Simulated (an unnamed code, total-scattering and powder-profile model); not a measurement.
# A powder scan of BeCd3

Simulated profile: kinematic lines, pseudo-Voigt shape with a Gaussian part from the instrument and a Lorentzian part 0.9λ/(D cos θ) + 4ε tan θ from the sample; no absorption or asymmetry.

Set-up: Cu Kα1 X-rays, λ = 1.5406 Å; 10° to 95° in steps of 0.02°; instrument width H² = U tan²θ + V tan θ + W with U = 0.00313, V = -0.00643, W = 0.0101 deg²; strongest peak 30000 counts, Poisson noise, background 1 % of it at low angle. The phase is pure BeCd3. A made-up structure: cell and coordinates come from a r2SCAN relaxation of a made-up starting structure. Peaks picked from the smoothed scan:

```
2θ (°)  height  FWHM (°)
21.242     9.9     0.097
23.659    31.2     0.095
30.018     8.6     0.096
37.067   100.0     0.094
38.733     8.6     0.093
42.967    32.2     0.094
43.263    15.9     0.093
48.408     4.3     0.094
49.632     8.0     0.095
53.551     3.3     0.093
59.217     4.8     0.087
59.452     2.2     0.090
62.388     9.8     0.090
62.615    19.9     0.090
66.698     1.7     0.086
67.699     1.5     0.088
70.767     1.2     0.088
74.845    22.8     0.089
75.263    11.2     0.090
75.902     1.1     0.078
76.112     2.1     0.089
78.945     9.9     0.088
83.092     0.8     0.098
83.614     1.6     0.095
84.227     0.9     0.095
86.698     1.5     0.088
91.418     1.4     0.086
91.615     0.7     0.081
94.188     3.3     0.088
```

Picked widths are read at half the prominence, so those of peaks with close neighbours or at the end of the range are artefacts.

Q: What cell do the peaks give, and how far can it be trusted?

On tetragonal axes (1/d² = (h² + k²)/a² + l²/c²) the peaks free of neighbours at other d are 21.242° = 002, 23.659° = 101, 30.018° = 110, 37.067° = 112, 38.733° = 103, 42.967° = 200, 43.263° = 004, 48.408° = 202, 49.632° = 211, 53.551° = 114, 59.217° = 213, 59.452° = 105, 62.388° = 220, 62.615° = 204, 74.845° = 312, 75.263° = 116, 78.945° = 224, 94.188° = 400. Least squares on the picked positions gives a = 4.2066 Å, c = 8.3585 Å, r.m.s. 0.0009° in 2θ. The other picked peaks are weak, overlap or lie at the end of the range, and are left out of the fit.

The simulation used a = 4.2066 Å, c = 8.3585 Å in I4/mmm, with an ideal sample; 31 lines above 0.2 % of the strongest lie in the range and 29 maxima were picked. The fitted edges miss the true ones by up to 0.0000 Å.

All indices obey h+k+l=2n, so the lattice is body-centred (I). The space group sets no further condition on zones or rows. Absences alone leave I4, I-4, I4/m, I422, I4mm, I-4m2, I-42m and I4/mmm; intensities must choose among them.

Measured cost: 12 s on 4 threads of AMD EPYC 9B45 (Zen 5), shared host (unnamed code, cell relaxation, r2SCAN, BeCd3, 4 atoms, k-mesh 9×9×9, cutoff 500 eV).

[Logs are printed without paths, hosts, clocks, repeated set-up lines and the standing remarks that a program may print on its own settings, such as how far it seeks lower states.]

[A formula made up here can match a known compound.]
